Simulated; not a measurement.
# The stack of germanene under 1T-BiSCl, shifted by a third of the diagonal between two gates

How do the bands of the stack of germanene under 1T-BiSCl, shifted by a third of the diagonal follow a displacement field between two gates?

Main program and level: unnamed code; plane-wave DFT, r2SCAN-D4, built-in PAW.

Report form: the programs' logs are mostly left out.

## Step 1: Starting point

The cell holds 5 atoms: 2 Ge, 1 Cl, 1 Bi and 1 S. Its edges and angles: a = 4.070 Å, b = 4.070 Å, c = 44.049 Å, α = 90.0°, β = 90.0°, γ = 120.0°. Regions: layer 1: germanene, 2 atoms (2 Ge); layer 2: 1T-BiSCl, 3 atoms (1 Cl, 1 Bi and 1 S). Vacuum lies along c.

## Step 2: Relaxation

The starting cell is a guess, so the in-plane lattice and the atoms are relaxed first, with the slab cut off from its images along the normal.

Contents of input.yaml:

```yaml
crystal:
  lattice:
    - [4.069875, 0.0, 0.0]
    - [-2.0349375, 3.5246151402, 0.0]
    - [0.0, 0.0, 44.0492341169]
  atoms:
    - { symbol: Ge, position: [0.6666666667, 0.3333333333, 0.4256600682] }
    - { symbol: Ge, position: [0.3333333333, 0.6666666667, 0.4413243587] }
    - { symbol: Cl, position: [0.0, 0.0, 0.5105650632] }
    - { symbol: Bi, position: [0.3333333333, 0.6666666667, 0.5433144017] }
    - { symbol: S, position: [0.6666666667, 0.3333333333, 0.5743399318] }
  periodic: [true, true, false]
kpoints:
  mp_grid: { grid: [12, 12, 1] }
hamiltonian:
  xc: r2scan
  dispersion: d4
scf:
  occupations: { method: fermi_dirac, width: 0.05 }
  convergence: { dr2_threshold: 1.0e-09 }
relax:
  f_tol: 0.004
  max_steps: 90
  cell: {}
output:
  write_potential: true
  write_density: true
  volumetric_format: npy
```

The run is started by

```
dft run input.yaml --threads 4 --pin off --max-ram 12288MiB --backend cpu --events-out ev --progress --plain --runs-dir out
```

The job ended after 3.3 min (4 threads of Arm Neoverse V2, shared host; peak memory 2.1 GiB; 13 min of CPU time).

Step by step:

```
step  energy less that of the first step (eV)  largest force component (eV/Å)  volume (Å³)
   1                                   0.0000                          1.4726       631.87
   2                                  -0.2231                          0.2587       631.70
   3                                  -0.2518                          0.4731       617.03
   4                                  -0.2643                          0.1504       616.69
   5                                  -0.2739                          0.0114       610.82
   6                                  -0.2741                          0.0040       609.90
   7                                  -0.2741                          0.0015       609.93
  8*                                  -0.2733                          0.0015       609.93
```

Relaxation steps marked * repeat the geometry before them on a plane-wave basis chosen anew for their cell, so energy and pressure can jump there.

Forces are held to the 6 operations that the run works with; a distortion that breaks them can't arise in this run.

```
cell as run  before  after  change
      a (Å)   4.070  3.999  -1.8 %
      b (Å)   4.070  3.999  -1.8 %
```

The atoms that moved most (Å, along periodic axes as changes of fractional coordinates times the final cell, across vacuum about the mean position):

```
atom     dx     dy      dz  length
  S5  0.000  0.000   0.287   0.287
 Ge2  0.000  0.000  -0.231   0.231
 Bi4  0.000  0.000   0.223   0.223
 Ge1  0.000  0.000  -0.165   0.165
 Cl3  0.000  0.000  -0.115   0.115
```

The relaxed structure:

```xyz
5
Lattice="3.9986 0.0000 0.0000 -1.9993 3.4629 0.0000 0.0000 0.0000 44.0492" Properties=species:S:1:pos:R:3
Ge    1.9993    1.1543   18.5853
Ge    0.0000    2.3086   19.2093
Cl    0.0000    0.0000   22.3752
Bi    0.0000    2.3086   24.1559
S     1.9993    1.1543   25.5860
```

Numbers from this step:

```yaml
energy_at_zero_smearing: -23007.7280 eV
```

The lattice constant a goes from 4.070 to 3.999 Å.

## Step 3: Gated layer, displacement field 0

The slab is cut off from its images along the normal. Two sheets of opposite charge stand for the gates, so the stack stays neutral in a displacement field; barriers ahead of the sheets keep electrons from leaking to them. The uncharged case sets the zero.

The cell differs from the one that the last finished run ended in (c 44.049 → 43.501 Å).

Contents of input.yaml:

```yaml
crystal:
  lattice:
    - [3.9985697754, 0.0, 0.0]
    - [-1.9992848877, 3.4628630043, 0.0]
    - [0.0, 0.0, 43.5006694906]
  atoms:
    - { symbol: Ge, position: [0.6666666667, 0.3333333333, 0.419533773] }
    - { symbol: Ge, position: [0.3333333333, 0.6666666667, 0.4338786343] }
    - { symbol: Cl, position: [0.0, 0.0, 0.5066565352] }
    - { symbol: Bi, position: [0.3333333333, 0.6666666667, 0.5475911159] }
    - { symbol: S, position: [0.6666666667, 0.3333333333, 0.580466227] }
  periodic: [true, true, false]
  symmetry: { detect: true }
kpoints:
  mp_grid: { grid: [42, 42, 1] }
  band_path:
    path: [[0, 0, 0], [0.5, 0, 0], [0.33333333, 0.33333333, 0], [0, 0, 0]]
    npoints: 16
hamiltonian:
  xc: r2scan
  dispersion: d4
scf:
  occupations: { method: fermi_dirac, width: 0.02585 }
  convergence: { dr2_threshold: 1.0e-10 }
output:
  forces: true
  eigenvalues: true
  dos: { projected: true, e_range: [-3, 3], de: 0.01 }
  write_potential: true
  write_density: true
  volumetric_format: npy
  elf: true
external_charges:
  - { charge: 0, barrier: 10, axis: 3, height: 27.751, sigma: 0.25 }
  - { charge: 0, barrier: 10, axis: 3, height: 15.75, sigma: 0.25 }
```

Run time: 5.1 min. Hardware: 4 threads; peak memory 4.1 GiB.

Numbers from this step:

```yaml
energy_at_zero_smearing: -23007.6246 eV
potential_beyond_the_upper_barrier_and_gate_less_the_barrier_from_the_fermi_level: 4.502 eV
```

Running mean over a fixed 2.6 Å (it still follows the layers) of the planar mean; beyond a gate it holds the 10 eV model barrier. Electron's electrostatic potential energy less the Fermi level against z:

z (Å), electron's electrostatic potential energy less the Fermi level (eV) and a bar from the least value:
```
        4       14.5 ##############################
        6       14.5 ##############################
        8       14.5 ##############################
       10       14.5 ##############################
       12       14.5 ##############################
       14       14.4 ##############################
       16        8.2 ######################
       18       -4.1 ######
       20        0.2 ############
       22       -1.7 #########
       24       -8.7 
       26       -0.1 ###########
       28       10.4 #########################
       30       14.5 ##############################
       32       14.5 ##############################
       34       14.5 ##############################
       36       14.5 ##############################
       38       14.5 ##############################
```

The density of states has structure finer than the step of the table below, so its rows give means over 0.1 eV, whole bins alone (the curve runs from -3 to 1.99 eV). Peaks (eV: height): -2.94: 3.09, -2.64: 8.96, -2.32: 10.2, -2.07: 5.37, 0.85: 5.61, 1.33: 6.51, 1.87: 11.3.

Density of states against energy, zero at the Fermi level; means over each step:

```
energy (eV)  density of states (states/eV a cell)
       -2.9                                  2.11
       -2.8                                  1.94
       -2.7                                  3.53
       -2.6                                  4.92
       -2.5                                  3.24
       -2.4                                  3.51
       -2.3                                  4.60
       -2.2                                  1.36
       -2.1                                  3.25
       -2.0                                  2.75
       -1.9                                  1.40
       -1.8                                  1.50
       -1.7                                  1.95
       -1.6                                  1.59
       -1.5                                  1.51
       -1.4                                  1.47
       -1.3                                  1.46
       -1.2                                  1.48
       -1.1                                  1.58
       -1.0                                  1.77
       -0.9                                  1.43
       -0.8                                  1.24
       -0.7                                  1.08
       -0.6                                 0.943
       -0.5                                 0.621
       -0.4                                 0.414
       -0.3                                 0.330
       -0.2                                 0.253
       -0.1                                 0.205
        0.0                                 0.284
        0.1                                 0.231
        0.2                                 0.229
        0.3                                 0.318
        0.4                                 0.440
        0.5                                 0.587
        0.6                                 0.806
        0.7                                  1.77
        0.8                                  3.74
        0.9                                  3.34
        1.0                                  2.13
        1.1                                  1.68
        1.2                                  2.29
        1.3                                  3.60
        1.4                                  3.44
        1.5                                  3.07
        1.6                                  3.06
        1.7                                  2.99
        1.8                                  3.89
        1.9                                  4.05
```

Projected DOS per atom over height of the atomic layer and energy from the Fermi level. Layers: Ge Ge Cl Bi S from below.

Ten even steps from '_' (0.00 states/eV) to '@' (1.88 states/eV), each cell a mean:
```
::::..@@--
::::__##::
::::..%%::
::::__==..
::::__++..
::::__**..
______..__
__________
__________
__________
....______
::::______
----______
====______
----______
----______
====______
**++______
----____..
::::::::@@
....++--%%
........==
```
Columns: height of the atomic layer (Å) from 18.2 to 25.3 (not evenly spaced); rows upwards: energy from the Fermi level (eV) from -2.98 to 1.97.

Electronic bands along the path, in eV, zero at the Fermi level:

```
  point  band 25  band 26  band 27  band 28  band 29  band 30  band 31  band 32
      Γ    -3.20    -2.55    -0.51    -0.51    -0.07     1.03     1.38     1.38
halfway    -3.56    -2.46    -2.05    -1.51     0.78     2.06     2.07     2.19
      M    -3.72    -3.07    -2.17    -1.02     0.69     1.19     1.97     2.43
halfway    -3.69    -3.27    -2.74    -0.60     0.81     1.61     2.18     2.78
      K    -3.81    -3.66    -2.64     0.17     0.18     1.86     2.41     2.83
halfway    -3.70    -2.40    -2.22    -1.83     1.37     1.65     2.34     2.60
      Γ    -3.20    -2.55    -0.51    -0.51    -0.07     1.03     1.38     1.38
```

Force by atom:

```
atom  x (eV/Å)  y (eV/Å)  z (eV/Å)   size
 Ge1     0.000     0.000     0.148  0.148
 Ge2     0.000     0.000     0.055  0.055
 Cl3     0.000     0.000     0.014  0.014
 Bi4     0.000     0.000    -0.033  0.033
  S5     0.000     0.000    -0.075  0.075
```

Electrostatic potential energy in the ca plane at fractional y = 0.333, with atoms of Ge and S within 0.2 Å of it. With pseudopotentials it is smooth inside the atoms' cores, unlike the true potential.

Values in eV, 6 rows by 16 columns, each cell a mean:
```
  9   1  -4 -18  -6   0   0  -2  -4  -7 -16  -3   1   9  10  10
  9   1 -13 -37 -16   0   0  -1  -2 -14 -37 -11   1   9  10  10
  9   1 -11 -35 -14   0   0  -1  -3 -12 -35  -9   1   9  10  10
  9   1  -3 -10  -5   0   0  -2  -5  -7  -8  -2   1   9  10  10
  9   1  -1  -4  -5  -1  -1  -4  -9 -10  -3  -1   1   9  10  10
  9   1  -1  -4  -5  -1  -1  -4  -8  -9  -3  -1   1   9  10  10
```
Columns run along c (16.0 Å, from fractional 0.34 to 0.71 of the cell; values clipped at the 3rd and 97th percentile), rows up along a (4.0 Å). Atoms in or near the plane, at fractional coordinates: Ge at (0.42, 0.67), S at (0.58, 0.67).

Valence density in the ca plane at fractional y = 0.333, with atoms of Ge and S within 0.2 Å of it. It is the smooth field of the valence electrons, not physical close to the nuclei.

Ten steps, logarithmic in the rise over the least value, from '0' (0 e/Å³) to '9' (32 e/Å³), each cell a mean:
```
00011111000000000000011111100000000000000000
00013431000000000000012332210000000000000000
00137962100000000000012223210000000000000000
00138972100000000000012213210000000000000000
00124531000000000000012333210000000000000000
00011211000000000000011221100000000000000000
00001111000000000000111100000000000000000000
00000111000000111111110000000000000000000000
00000011000000111111110000000000000000000000
00000111000000011001111000000000000000000000
```
Columns run along c (16.0 Å, from fractional 0.38 to 0.75 of the cell), rows up along a (4.0 Å). Atoms in or near the plane, at fractional coordinates: Ge at (0.42, 0.67), S at (0.58, 0.67).

ELF in the ca plane at fractional y = 0.333, with atoms of Ge and S within 0.2 Å of it. It is the smooth field of the valence electrons, not physical close to the nuclei.

Ten even steps from '0' (0.00) to '9' (0.91), each cell a mean:
```
35666566542001333101236888874200000000000000
57653234431000000001368889997410000000000000
67641013331000000001478417998520000000000000
67630002331000000001578406998520000000000000
57653234431000000001378879997410000000000000
35665556542001232101247899875200000000000000
13456666642003665212223455531000000000000000
01123445552015776323332111000000000000000000
00123445552015776323332110000000000000000000
12455666642003665212223455421000000000000000
```
Columns run along c (16.0 Å, from fractional 0.38 to 0.75 of the cell), rows up along a (4.0 Å). Atoms in or near the plane, at fractional coordinates: Ge at (0.42, 0.67), S at (0.58, 0.67).

There is no gap.

## Step 4: Gated layer, displacement field 1.81 V/nm

Changes to input.yaml since step 3:

```diff
@@ -27,3 +27,2 @@
   eigenvalues: true
-  dos: { projected: true, e_range: [-3, 3], de: 0.01 }
   write_potential: true
@@ -31,5 +30,6 @@
   volumetric_format: npy
-  elf: true
 external_charges:
   - { charge: 0, barrier: 10, axis: 3, height: 27.751, sigma: 0.25 }
+  - { charge: -0.013846, axis: 3, height: 29.251, sigma: 0.33 }
   - { charge: 0, barrier: 10, axis: 3, height: 15.75, sigma: 0.25 }
+  - { charge: 0.013846, axis: 3, height: 14.25, sigma: 0.33 }
```

Elapsed: 5.2 min, on 4 threads; peak memory 4.1 GiB; 21 min of CPU time.

Numbers from this step:

```yaml
energy_at_zero_smearing: -23007.6162 eV
potential_beyond_the_upper_barrier_and_gate_less_the_barrier_from_the_fermi_level: 5.141 eV
```

Electronic bands along the path, in eV, zero at the Fermi level:

```
  point  band 25  band 26  band 27  band 28  band 29  band 30  band 31  band 32
      Γ    -3.24    -2.47    -0.56    -0.56    -0.02     0.97     1.44     1.44
halfway    -3.50    -2.39    -2.10    -1.56     0.84     2.08     2.13     2.18
      M    -3.67    -3.01    -2.22    -1.08     0.70     1.18     1.92     2.49
halfway    -3.63    -3.32    -2.68    -0.65     0.76     1.67     2.24     2.84
      K    -3.82    -3.59    -2.58     0.11     0.13     1.93     2.47     2.89
halfway    -3.64    -2.37    -2.24    -1.89     1.43     1.71     2.40     2.54
      Γ    -3.24    -2.47    -0.56    -0.56    -0.02     0.97     1.44     1.44
```

Force by atom:

```
atom  x (eV/Å)  y (eV/Å)  z (eV/Å)   size
 Ge1     0.000     0.000     0.154  0.154
 Ge2     0.000     0.000     0.061  0.061
 Cl3     0.000     0.000    -0.022  0.022
 Bi4     0.000     0.000     0.018  0.018
  S5     0.000     0.000    -0.088  0.088
```

There is no gap.

Of the bands kept, 2 cross the Fermi level on this path.

## Step 5: Gated layer, displacement field -1.81 V/nm

Changes to input.yaml since step 4:

```diff
@@ -32,4 +32,4 @@
   - { charge: 0, barrier: 10, axis: 3, height: 27.751, sigma: 0.25 }
-  - { charge: -0.013846, axis: 3, height: 29.251, sigma: 0.33 }
+  - { charge: 0.013846, axis: 3, height: 29.251, sigma: 0.33 }
   - { charge: 0, barrier: 10, axis: 3, height: 15.75, sigma: 0.25 }
-  - { charge: 0.013846, axis: 3, height: 14.25, sigma: 0.33 }
+  - { charge: -0.013846, axis: 3, height: 14.25, sigma: 0.33 }
```

Elapsed: 4.6 min, on 4 threads; peak memory 4.1 GiB; 18 min of CPU time.

The electronic bands at the labelled points (eV, zero at the Fermi level):

```
  point  band 25  band 26  band 27  band 28  band 29  band 30  band 31  band 32
      Γ    -3.16    -2.61    -0.45    -0.45    -0.12     1.09     1.33     1.33
halfway    -3.61    -2.51    -1.99    -1.45     0.73     2.02     2.03     2.24
      M    -3.77    -3.13    -2.11    -0.95     0.67     1.22     2.02     2.37
halfway    -3.75    -3.22    -2.79    -0.53     0.87     1.56     2.13     2.73
      K    -3.79    -3.72    -2.68     0.24     0.25     1.81     2.36     2.78
halfway    -3.75    -2.44    -2.17    -1.77     1.32     1.60     2.29     2.66
      Γ    -3.16    -2.61    -0.45    -0.45    -0.12     1.09     1.33     1.33
```

There is no gap.

Of the bands kept, 2 cross the Fermi level on this path.

## Step 6: Gated layer, displacement field 3.62 V/nm

Changes to input.yaml since step 5:

```diff
@@ -32,4 +32,4 @@
   - { charge: 0, barrier: 10, axis: 3, height: 27.751, sigma: 0.25 }
-  - { charge: 0.013846, axis: 3, height: 29.251, sigma: 0.33 }
+  - { charge: -0.027693, axis: 3, height: 29.251, sigma: 0.33 }
   - { charge: 0, barrier: 10, axis: 3, height: 15.75, sigma: 0.25 }
-  - { charge: -0.013846, axis: 3, height: 14.25, sigma: 0.33 }
+  - { charge: 0.027693, axis: 3, height: 14.25, sigma: 0.33 }
```

Run time: 5.3 min. Hardware: 4 threads; peak memory 4.1 GiB.

Electronic bands along the path, in eV, zero at the Fermi level of the run, which the smearing sets inside the gap:

```
  point  band 25  band 26  band 27  band 28  band 29  band 30  band 31  band 32
      Γ    -3.20    -2.38    -0.66    -0.66     0.04     0.88     1.51     1.51
halfway    -3.44    -2.33    -2.18    -1.66     0.90     2.00     2.20     2.22
      M    -3.61    -2.93    -2.32    -1.18     0.67     1.17     1.83     2.56
halfway    -3.57    -3.40    -2.62    -0.75     0.66     1.73     2.31     2.91
      K    -3.83    -3.51    -2.51     0.00     0.04     2.00     2.55     2.96
halfway    -3.57    -2.42    -2.21    -1.99     1.50     1.78     2.43     2.49
      Γ    -3.20    -2.38    -0.66    -0.66     0.04     0.88     1.51     1.51
```

The gap, the smaller of path and mesh, is 0.038 eV.

[end of part 1 of 2]

[Logs are printed without paths, hosts, clocks, repeated set-up lines and the standing remarks that a program may print on its own settings, such as how far it seeks lower states.]

[Hosts, paths, dates, database ids (printed as entryN), source tags and the programs' standing remarks are cut or masked in the printed files.]

[Maps of the electrostatic potential energy from the program leave out the sawtooth potential of an applied field or a dipole correction, so their vacuum need not be flat; planar profiles and work functions include it.]
